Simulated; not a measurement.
# H2Pb (model cell, started as CdI2 type): following an unstable mode, part 2 of 2

Which phase does H2Pb (model cell, started as CdI2 type) fall into along its unstable mode, and how much energy does it gain?

DFT r2SCAN, scalar-relativistic, plane waves, PAW.

So far. Step 4 (The mode frozen in, largest atomic shift 0.32 Å): The run ends at a pressure of 1.82 GPa, with forces up to 0.14 eV/Å. Step 5 (Energy along the mode, all amplitudes (two of the runs …): The lowest of the steps tried is at 0.32 Å, 4.43 meV/atom below the parent; the bottom of the well need not coincide with a step.

The structure was built from a prototype and need not be the compound's stable phase.

## Step 6: Relaxing from the distorted cell

Starting from the lowest point found, all atoms and the cell are let go, so that strain and other modes of the same symmetry can join in.

File input.yaml:

```yaml
crystal:
  lattice:
    - [3.726359432, 0.0, 0.0]
    - [-1.863179716, 3.2271219317, 0.0]
    - [0.0, 0.0, 3.5297147904]
  atoms:
    - { symbol: Pb, position: [-0.0008355376, -0.0008355376, 0.0] }
    - { symbol: H, position: [0.4192080338, 0.7525413671, 0.2296328954] }
    - { symbol: H, position: [0.7525413671, 0.4192080338, 0.7703671046] }
kpoints:
  mp_grid: { grid: [12, 12, 12] }
hamiltonian:
  xc: r2scan
scf:
  occupations: { method: methfessel_paxton, width: 0.15 }
output:
  forces: true
  stress: true
  eigenvalues: true
relax:
  adjacent_minimum: "off"
  f_tol: 0.002
  max_steps: 120
  cell: { stress_tol: 0.03 }
```

Launch:

```bash
> dft run input.yaml --threads 4 --pin off --max-ram 7168MiB --backend cpu --events-out ev --progress --plain --runs-dir out
```

Numbers of over 12 decimals in the logs are rounded to 6 here.

Output:

```text
[...]
Crystal: 3 atoms, lattice volume = 42.446 Å³
Basis set: ecut = 500 eV, 1117 PW (Γ), exchange–correlation on 120×120×108 points (64 copies of the dense FFT grid, shifted against one another)
Bands: 12, of which v1, the nominal top of the filled ones, is band 8 counted from 1 (7 counted from 0)
Symmetry: 2 space group operations
[...]
k-points: 476 of 1728 (time reversal used)
[...]
SCF iter   1: F=—  HF=-11951.226639 eV  |F-HF|=—  |Δ(HF+E_count)|=         —  Δρ=6.49e-3  dr2=1.01e-2  dr2_τ=3.13e-3  ethr=1.77e-3  ⟨swp⟩=5.3  Hψ=34585  notcnv=0
[...]
SCF iter   7: F=-11951.233611 eV  HF=-11951.233611 eV  |F-HF|=4.91e-10  |Δ(HF+E_count)|=   2.26e-9  S|Δr|=    0.00e0  Δρ=3.14e-6  dr2=3.76e-9  dr2_τ=6.20e-11  ethr=6.25e-10  ⟨swp⟩=6.4  Hψ=25943  notcnv=0
SCF 1 converged in 7 iterations: F = -11951.233611 eV  dr2 = 3.76e-9
[...]
relax step   1: F+E_penalty+E_count = -11951.23361125 eV  Δ(F+E_penalty+E_count) = +0.000e0 eV  max|allowed force component| = 1.155e-1 eV/Å  Δτ_max = 0.0000 Å  P = +1.823 GPa  Ω = 42.446 Å³  (7 SCF iters, dr2 threshold 1.00e-7 eV, accepted)
Crystal: 3 atoms, lattice volume = 45.293 Å³
Basis set: ecut = 500 eV, 1165 PW (Γ), exchange–correlation on 120×120×108 points (64 copies of the dense FFT grid, shifted against one another)
[...]
iter 1 solved again at ethr=3.22e-4 eV; its pass at ethr=3.10e-3 eV (dr2=5.15e-2 eV) is discarded
[...]
SCF iter   6: F=-11951.244309 eV  HF=-11951.244309 eV  |F-HF|=4.18e-8  |Δ(HF+E_count)|=   1.04e-6  S|Δr|=    0.00e0  Δρ=1.11e-5  dr2=4.52e-8  dr2_τ=1.39e-9  ethr=1.87e-9  ⟨swp⟩=7.3  Hψ=33424  notcnv=0
SCF 2 converged in 6 iterations: F = -11951.244309 eV  dr2 = 4.52e-8
relax step   2: F+E_penalty+E_count = -11951.24430865 eV  Δ(F+E_penalty+E_count) = -1.070e-2 eV  max|allowed force component| = 2.119e-1 eV/Å  Δτ_max = 0.1328 Å  P = -1.215 GPa  Ω = 45.293 Å³  energy of the carried Pulay correction = -3.168e-4 eV  (6 SCF iters, dr2 threshold 3.00e-7 eV, accepted)
Crystal: 3 atoms, lattice volume = 45.339 Å³
Basis set: ecut = 500 eV, 1161 PW (Γ), exchange–correlation on 120×120×108 points (64 copies of the dense FFT grid, shifted against one another)
[...]
SCF iter   5: F=-11951.262728 eV  HF=-11951.262728 eV  |F-HF|=7.63e-8  |Δ(HF+E_count)|=   3.22e-7  S|Δr|=    0.00e0  Δρ=1.85e-5  dr2=9.38e-8  dr2_τ=9.55e-9  ethr=1.87e-9  ⟨swp⟩=5.4  Hψ=35555  notcnv=0
SCF 3 converged in 5 iterations: F = -11951.262728 eV  dr2 = 9.38e-8
relax step   3: F+E_penalty+E_count = -11951.26272790 eV  Δ(F+E_penalty+E_count) = -1.842e-2 eV  max|allowed force component| = 1.657e-1 eV/Å  Δτ_max = 0.0779 Å  P = -0.687 GPa  Ω = 45.339 Å³  energy of the carried Pulay correction = -3.217e-4 eV  (5 SCF iters, dr2 threshold 3.00e-7 eV, accepted)
[... from here on, the SCF cycles and remarks between the steps are left out ...]
relax step   4: F+E_penalty+E_count = -11951.27068356 eV  Δ(F+E_penalty+E_count) = -7.956e-3 eV  max|allowed force component| = 1.147e-1 eV/Å  Δτ_max = 0.0210 Å  P = -0.006 GPa  Ω = 44.815 Å³  energy of the carried Pulay correction = -2.650e-4 eV  (7 SCF iters, dr2 threshold 3.00e-7 eV, accepted)
relax step   5: F+E_penalty+E_count = -11951.27833863 eV  Δ(F+E_penalty+E_count) = -7.655e-3 eV  max|allowed force component| = 8.115e-2 eV/Å  Δτ_max = 0.0797 Å  P = +0.907 GPa  Ω = 45.169 Å³  energy of the carried Pulay correction = -3.034e-4 eV  (8 SCF iters, dr2 threshold 3.00e-7 eV, accepted)
relax step   6: F+E_penalty+E_count = -11951.28208717 eV  Δ(F+E_penalty+E_count) = -3.749e-3 eV  max|allowed force component| = 1.447e-2 eV/Å  Δτ_max = 0.0166 Å  P = +0.171 GPa  Ω = 45.931 Å³  energy of the carried Pulay correction = -3.850e-4 eV  (5 SCF iters, dr2 threshold 3.00e-7 eV, accepted)
relax step   7: F+E_penalty+E_count = -11951.28210766 eV  Δ(F+E_penalty+E_count) = -2.049e-5 eV  max|allowed force component| = 1.138e-2 eV/Å  Δτ_max = 0.0100 Å  P = +0.189 GPa  Ω = 46.044 Å³  energy of the carried Pulay correction = -3.970e-4 eV  (5 SCF iters, dr2 threshold 1.13e-7 eV, accepted)
relax step   8: F+E_penalty+E_count = -11951.28241142 eV  Δ(F+E_penalty+E_count) = -3.038e-4 eV  max|allowed force component| = 2.586e-3 eV/Å  Δτ_max = 0.0087 Å  P = -0.007 GPa  Ω = 46.403 Å³  energy of the carried Pulay correction = -4.349e-4 eV  (5 SCF iters, dr2 threshold 3.00e-7 eV, accepted)
relax step   9: F+E_penalty+E_count = -11951.28242583 eV  Δ(F+E_penalty+E_count) = -1.440e-5 eV  max|allowed force component| = 1.373e-3 eV/Å  Δτ_max = 0.0020 Å  P = -0.001 GPa  Ω = 46.361 Å³  energy of the carried Pulay correction = -4.304e-4 eV  (5 SCF iters, dr2 threshold 2.56e-9 eV, accepted)
relax step  10: F+E_penalty+E_count = -11951.28358547 eV  Δ(F+E_penalty+E_count) = -1.160e-3 eV  max|allowed force component| = 1.487e-3 eV/Å  Δτ_max = 0.0000 Å  P = +0.024 GPa  Ω = 46.361 Å³  stress off target by 4.65e-2 GPa  SCF on the basis re-selected at this cell (its energy is not comparable with the rows above)  (7 SCF iters)
relax step  11: F+E_penalty+E_count = -11951.28359686 eV  Δ(F+E_penalty+E_count) = -1.139e-5 eV  max|allowed force component| = 6.875e-4 eV/Å  Δτ_max = 0.0024 Å  P = +0.005 GPa  Ω = 46.460 Å³  energy of the carried Pulay correction = -1.162e-5 eV  (5 SCF iters, dr2 threshold 5.41e-9 eV, accepted)
[...]
SCF iter   1: F=—  HF=-11951.283607 eV  |F-HF|=—  |Δ(HF+E_count)|=         —  Δρ=1.59e-5  dr2=4.16e-9  dr2_τ=1.12e-9  ethr=2.30e-7  ⟨swp⟩=3.8  Hψ=52044  notcnv=0
eigensolver tolerance schedule: the retry pair's looser diagonalisation over-reported the residual by 8839.10 of it (diagonalisation noise at 1.90 of the residual, at the tolerance the schedule requests for it); recorded, not acted on — ethr = c·dr2/N_el stays at c = 1.0e-1
[...]
SCF iter   2: F=—  HF=-11951.283609 eV  |F-HF|=—  |Δ(HF+E_count)|=   1.19e-6  S|Δr|=    0.00e0  Δρ=7.95e-6  dr2=7.53e-10  dr2_τ=8.96e-9  ethr=2.60e-11  ⟨swp⟩=2.8  Hψ=10365  notcnv=0
[...]
SCF iter   4: F=-11951.283609 eV  HF=-11951.283609 eV  |F-HF|=1.82e-12  |Δ(HF+E_count)|=   1.57e-8  S|Δr|=    0.00e0  Δρ=7.08e-8  dr2=9.82e-13  dr2_τ=1.96e-13  ethr=1.00e-12  ⟨swp⟩=8.0  Hψ=32229  notcnv=0
SCF 12 converged in 4 iterations: F = -11951.283609 eV  dr2 = 9.82e-13
relax step  12: F+E_penalty+E_count = -11951.28360891 eV  Δ(F+E_penalty+E_count) = -1.206e-5 eV  max|allowed force component| = 6.811e-4 eV/Å  Δτ_max = 0.0000 Å  P = +0.005 GPa  Ω = 46.460 Å³  stress off target by 8.98e-3 GPa  SCF on the basis re-selected at this cell (its energy is not comparable with the rows above)  (4 SCF iters)
[...]
SCF converged after 4 iterations
[...]
Free energy (F): -11951.283609 eV
[...]
Internal energy: -11951.284271 eV  (E = F + TS)
E sigma→0 (E₀):  -11951.283775 eV
Entropy (-TS):   0.000663 eV (0.221 meV/atom)
Fermi energy:    6.281181 eV
[...]
--- Forces (eV/Å), atoms counted from 1 ---
  atom   1  Pb    -0.00008023    -0.00013896     0.00000000
  atom   2  H     -0.00011569     0.00015894     0.00068110
  atom   3  H      0.00019549    -0.00002072    -0.00068110
  max |Σ_I F_I| component: 7.47e-7 eV/Å
--- Stress (GPa, compression-positive) ---
        0.003876       0.002945       0.001594
        0.002945       0.007277      -0.000920
        0.001594      -0.000920       0.003112
  P = ⅓ Tr σ = 0.0048 GPa (0.048 kbar)
--- Band table (eV; the first three rows and the last of 476) ---
  k-point 0: bands = [... 4 lower, -11.1187, -5.1251, 4.9542, 7.2389, 9.8034, 10.1991, 12.3566, 14.3162]
  k-point 1: bands = [... 4 lower, -11.1215, -5.0447, 4.7571, 7.2917, 9.8913, 10.2479, 11.5339, 15.0341]
  k-point 2: bands = [... 4 lower, -11.1268, -4.8071, 4.1683, 7.4389, 10.0907, 10.2440, 10.8437, 15.2417]
  k-point 475: bands = [... 4 lower, -11.0567, -0.7650, 1.6978, 3.8662, 5.0246, 9.3077, 11.0618, 12.5684]
--- Relaxed structure (10 steps of the walk, 10 accepted, 2 SCFs on fresh bases) ---
  F+E_penalty+E_count = -11951.28360891 eV   max|allowed force component| = 6.811e-4 eV/Å   (the final SCF, on the basis selected at the relaxed cell)
  cell:  # Å, volume = 46.4604 Å³
    - [3.852096, 0.183523, 0.044195]
    - [-1.767112, 3.427774, -0.044195]
    - [0.041863, -0.024170, 3.434940]
  atoms:
    - { symbol: Pb, position: [-0.050498, -0.050498, -3.795364312120147e-18] }
    - { symbol: H, position: [0.429238, 0.792174, 0.236997] }
    - { symbol: H, position: [0.792174, 0.429238, 0.763003] }
```

The job ended after 5.7 min (4 threads of Arm Neoverse N1, shared host; peak memory 0.83 GiB).

Relaxation path:

```csv
step,energy less that of the first step (eV),largest force component (eV/Å),pressure (GPa),volume (Å³)
1,0.0000,0.1155,1.82,42.45
2,-0.0107,0.2119,-1.21,45.29
3,-0.0291,0.1657,-0.69,45.34
4,-0.0371,0.1147,-0.01,44.81
5,-0.0447,0.0811,0.91,45.17
6,-0.0485,0.0145,0.17,45.93
7,-0.0485,0.0114,0.19,46.04
8,-0.0488,0.0026,-0.01,46.40
9,-0.0488,0.0014,0.00,46.36
10*,-0.0500,0.0015,0.02,46.36
11,-0.0500,0.0007,0.00,46.46
12*,-0.0500,0.0007,0.00,46.46
```

Relaxation steps marked * repeat the geometry before them on a plane-wave basis chosen anew for their cell, so energy and pressure can jump there.

Forces are held to the 2 operations that the run works with; a distortion that breaks them can't arise in this run.

```
     cell as run  before   after  change
           a (Å)   3.726   3.857  +3.5 %
           b (Å)   3.726   3.857  +3.5 %
           c (Å)   3.530   3.435  -2.7 %
           α (°)   90.00   91.33  +1.5 %
           β (°)   90.00   88.67  -1.5 %
           γ (°)  120.00  114.55  -4.5 %
volume (Å³/atom)   14.15   15.49  +9.5 %
```

The atoms that moved most (Å, as changes of fractional coordinates times the final cell):

| atom | dx | dy | dz | length |
| --- | --- | --- | --- | --- |
| Pb1 | -0.104 | -0.179 | 0.000 | 0.207 |
| H2 | -0.031 | 0.138 | 0.024 | 0.143 |
| H3 | 0.135 | 0.042 | -0.024 | 0.143 |

Final coordinates:

```
Pb H
1.0
     3.85210    0.18352    0.04420
    -1.76711    3.42777   -0.04420
     0.04186   -0.02417    3.43494
Pb H
1 2
Direct
  0.94950 0.94950 0.00000
  0.42924 0.79217 0.23700
  0.79217 0.42924 0.76300
```

Numbers from this step:

```yaml
pressure: 0.004755 GPa
volume_per_atom: 15.49 Å³
```

The distorted start has space group C2; the relaxation ends in C2.

## Step 7: The new phase in its own primitive cell

The relaxed structure is symmetrised, reduced to its primitive cell and relaxed tightly, as its phonons need.

input.yaml, the sections that differ from step 6:

```yaml
crystal:
  lattice:
    - [3.2445521754, -2.0849836617, 0.0]
    - [3.2445521754, 2.0849836617, 0.0]
    - [-0.0951229037, 0.0, 3.4339630513]
  atoms:
    - { symbol: Pb, position: [0.9495015996, 0.0504984004, 0.0] }
    - { symbol: H, position: [0.4292381452, 0.2078258816, 0.7630031326] }
    - { symbol: H, position: [0.7921741184, 0.5707618548, 0.2369968674] }
kpoints:
  mp_grid: { grid: [10, 10, 10] }
relax:
  adjacent_minimum: "off"
  f_tol: 0.001
  max_steps: 60
  cell: { stress_tol: 0.01 }
# hamiltonian, scf, output: as in step 6
```

Output:

```text
[...]
Crystal: 3 atoms, lattice volume = 46.460 Å³
Basis set: ecut = 500 eV, 1177 PW (Γ), exchange–correlation on 120×120×108 points (64 copies of the dense FFT grid, shifted against one another)
Bands: 12, of which v1, the nominal top of the filled ones, is band 8 counted from 1 (7 counted from 0)
Symmetry: 2 space group operations
[...]
--- Relaxed structure (6 steps of the walk, 5 accepted, 1 SCFs on fresh bases) ---
[...]
cell:  # Å, volume = 46.3472 Å³
    - [3.237014, -2.074969, 0.011072]
    - [3.237014, 2.074969, 0.011072]
    - [-0.083184, 0.0, 3.449856]
  atoms:
    - { symbol: Pb, position: [0.949152, 0.050848, 0.0] }
    - { symbol: H, position: [0.428552, 0.206790, 0.762710] }
    - { symbol: H, position: [0.793210, 0.571448, 0.237290] }
[key lines of the parts left out:]
SCF converged after 4 iterations
Free energy (F): -11951.288174 eV
Fermi energy:    6.222161 eV
P = ⅓ Tr σ = -0.0013 GPa (-0.013 kbar)
```

The job ended after 2.3 min (4 threads; peak memory 0.68 GiB).

The steps of the relaxation:

| step | energy less that of the first step (eV) | largest force component (eV/Å) | pressure (GPa) | volume (Å³) |
| --- | --- | --- | --- | --- |
| 1 | 0.0000 | 0.0159 | -0.16 | 46.46 |
| 2 | 0.0004 | 0.0280 | 0.25 | 46.16 |
| 3 | -0.0005 | 0.0051 | 0.01 | 46.39 |
| 4 | -0.0006 | 0.0009 | -0.01 | 46.37 |
| 5 | -0.0006 | 0.0010 | 0.00 | 46.34 |
| 6 | -0.0006 | 0.0006 | 0.00 | 46.35 |
| 7* | -0.0006 | 0.0006 | 0.00 | 46.35 |

Relaxation steps marked * repeat the geometry before them on a plane-wave basis chosen anew for their cell, so energy and pressure can jump there. Relaxation step 2 was tried and not accepted.

The run keeps the 2 symmetry operations that it works with, so distortions that break them were not tested.

| cell as run | before | after | change |
| --- | --- | --- | --- |
| a (Å) | 3.857 | 3.845 | -0.3 % |
| b (Å) | 3.857 | 3.845 | -0.3 % |
| c (Å) | 3.435 | 3.451 | +0.5 % |
| α (°) | 91.33 | 91.00 | -0.4 % |
| β (°) | 91.33 | 91.00 | -0.4 % |
| γ (°) | 65.45 | 65.32 | -0.2 % |
| volume (Å³/atom) | 15.49 | 15.45 | -0.2 % |

Final coordinates:

```xyz
3
Lattice="3.2370 -2.0750 0.0111 3.2370 2.0750 0.0111 -0.0832 0.0000 3.4499" Properties=species:S:1:pos:R:3 pbc="T T T"
Pb    3.2370   -1.8640    0.0111
H     1.9932   -0.4602    2.6383
H     4.3977   -0.4602    0.8337
```

Numbers from this step:

```
pressure        : -0.001255 GPa
volume per atom : 15.45 Å³
```

The largest force component left is 0.56 meV/Å and the pressure is -0.001 GPa, within the tolerances set. The cell now holds 15.45 Å³/atom.

## Step 8: Modes of the new phase, k-mesh 10×10×10

A relaxed structure may still be a saddle point, so its zone-centre modes are computed. No field response is asked, since the mesh shows no gap.

input.yaml, the sections that differ from step 7:

```yaml
crystal:
  lattice:
    - [3.237013868, -2.0749693797, 0.0110716411]
    - [3.237013868, 2.0749693797, 0.0110716411]
    - [-0.0831839148, 0.0, 3.449856054]
  atoms:
    - { symbol: Pb, position: [0.9491515399, 0.0508484601, 0.0] }
    - { symbol: H, position: [0.4285523013, 0.206789978, 0.76271] }
    - { symbol: H, position: [0.793210022, 0.5714476987, 0.23729] }
output:
  eigenvalues: true
phonons:
  method: dfpt
# kpoints, hamiltonian, scf: as in step 7
# relax: removed
```

Output:

```text
[...]
Crystal: 3 atoms, lattice volume = 46.347 Å³
Basis set: ecut = 500 eV, 1177 PW (Γ), exchange–correlation on 150×150×135 points (125 copies of the dense FFT grid, shifted against one another)
Bands: 12, of which v1, the nominal top of the filled ones, is band 8 counted from 1 (7 counted from 0)
Symmetry: 2 space group operations
k-points: 504 of 1000 (irreducible under 1 space group operation, time reversal used)
[...]
SCF iter   1: F=—  HF=-11951.289088 eV  |F-HF|=—  |Δ(HF+E_count)|=         —  Δρ=6.44e-3  dr2=1.13e-2  dr2_τ=4.15e-3  ethr=1.77e-3  ⟨swp⟩=5.2  Hψ=36638  notcnv=0
[...]
SCF iter   9: F=-11951.288174 eV  HF=-11951.288174 eV  |F-HF|=7.28e-12  |Δ(HF+E_count)|=  5.46e-12  S|Δr|=    0.00e0  Δρ=1.31e-7  dr2=8.44e-12  dr2_τ=9.79e-14  ethr=1.00e-12  ⟨swp⟩=6.5  Hψ=36885  notcnv=0
SCF 1 converged in 9 iterations: F = -11951.288174 eV  dr2 = 8.44e-12
[...]
SCF converged after 9 iterations
[...]
Free energy (F): -11951.288174 eV
[...]
Internal energy: -11951.288363 eV  (E = F + TS)
E sigma→0 (E₀):  -11951.288221 eV
Entropy (-TS):   0.000189 eV (0.063 meV/atom)
Fermi energy:    6.222161 eV
[...]
--- Band table (eV; the first three rows and the last of 504) ---
  k-point 0: bands = [... 4 lower, -11.0831, -5.1138, 4.9370, 7.3520, 9.8987, 10.2840, 12.3483, 14.2382]
  k-point 1: bands = [... 4 lower, -11.0879, -4.9999, 4.6457, 7.4269, 10.0231, 10.3327, 11.3608, 15.1303]
  k-point 2: bands = [... 4 lower, -11.0957, -4.6667, 3.8027, 7.6285, 10.0373, 10.4126, 10.9423, 15.4198]
  k-point 503: bands = [... 4 lower, -11.0150, -0.7311, 1.6451, 3.8567, 5.0987, 9.3378, 11.1428, 12.6035]
[...]
k mesh reduced under 1 symmetry operation, with k and −k counted as one. Each operation leaves every solved perturbation unchanged. A smaller set is not considered because the functional reads the kinetic-energy density
  ASR residual: 7.992e-5 → 0.000e0 eV/Å²; symmetrization residual: 2.490e-6 eV/Å²
  ASR residual per site (eV/Å²): 2.83e-5 7.99e-5 7.99e-5
  Γ frequencies (cm⁻¹): 0.00 0.00 0.00 294.71 373.12 491.85 691.18 1026.49 1048.68
  non-analytic LO–TO correction: not included (Born effective charges unavailable; polar crystals: no LO–TO splitting at Γ)
```

Run time: 6.2 min. Hardware: 4 threads; peak memory 1.8 GiB.

This step gave:

| Quantity | Value |
| --- | --- |
| sum-rule residual before enforcement | 7.99e-5 eV/Å² |
| point group | 2 |
| highest optical mode at the zone centre (no LO-TO term) | 1049 cm⁻¹ |
| lowest optical zone-centre mode | 294.7 cm⁻¹ |

Patterns of degenerate modes are one choice out of their space. Modes at Γ, with each element's share of the kinetic energy:

```csv
mode,frequency (cm⁻¹),symmetry,Pb %,H %
1,0.0,acoustic,99,1
2,0.0,acoustic,99,1
3,0.0,acoustic,99,1
4,294.7,B,1,99
5,373.1,B,1,99
6,491.9,A,1,99
7,691.2,A,0,100
8,1026.5,B,0,100
9,1048.7,A,0,100
```

Displacements in mode 4 (294.7 cm⁻¹), the largest set to 1:
```
Pb1  0.00  0.00 -0.01
H2  -0.17  0.47  1.00
H3  -0.17 -0.47  1.00
```

Displacements in mode 6 (491.9 cm⁻¹), the largest set to 1:
```
Pb1  0.00 -0.01  0.00
H2   0.72  1.00  0.29
H3  -0.72  1.00 -0.29
```

Before it was imposed, the acoustic sum rule was missed by 8.0e-5 eV/Å². Small misses are needed for a sound result but don't prove that mesh and cutoff are converged. The lowest optical mode is real, 295 cm⁻¹.

## Step 9: Outcome

| Item | Value |
| --- | --- |
| unstable mode of the parent | q = (0, 0, 0), 310i cm⁻¹ |
| depth at the lowest point sampled | 4.43 meV/atom |
| largest atomic shift at that point | 0.32 Å |
| space group reached (within 0.01 Å) | C2 |
| energy gained over the parent (first relaxation, on the mesh of the frozen mode) | 21.1 meV/atom |
| volume per atom, phase reached | 15.4 Å³ |
| lowest optical zone-centre mode, phase reached | 295 cm⁻¹ |
| highest optical mode at the zone centre (no LO-TO term), phase reached | 1049 cm⁻¹ |

What this shows: Along this mode the structure falls into C2, 21.1 meV/atom below the parent. At the parent's cell the well is 4.43 meV/atom deep on the steps tried, with its lowest point at a shift of 0.32 Å. Relaxing atoms and cell changes the gain by +16.69 meV/atom against the lowest step (energies at zero smearing). Most of the total comes from this relaxation. The new phase has no imaginary mode at the zone centre of its cell; other wavevectors were not checked. Of the 2 patterns followed to their end from this parent, this one ends 1.40 meV/atom above the lowest, Cm. Each path keeps the symmetry of its pattern, so a lower phase may lie along a pattern not tried. The q mesh is too sparse to interpolate, so only the solved wavevectors are given. With no gap, or one that is small against the smearing, the frequencies hang on the k mesh and the smearing, most of all near Kohn anomalies. Spin-orbit coupling is left out, which can matter for the heavy elements here. A phonon run warned that its eigensolver left some bands unconverged in a pass. The starting cell was built on a prototype and not taken from a measurement, so the phase need not exist.

[Logs are printed without paths, hosts, clocks, repeated set-up lines and the standing remarks that a program may print on its own settings, such as how far it seeks lower states.]

[Hosts, paths, dates, database ids (printed as entryN), source tags and the programs' standing remarks are cut or masked in the printed files.]
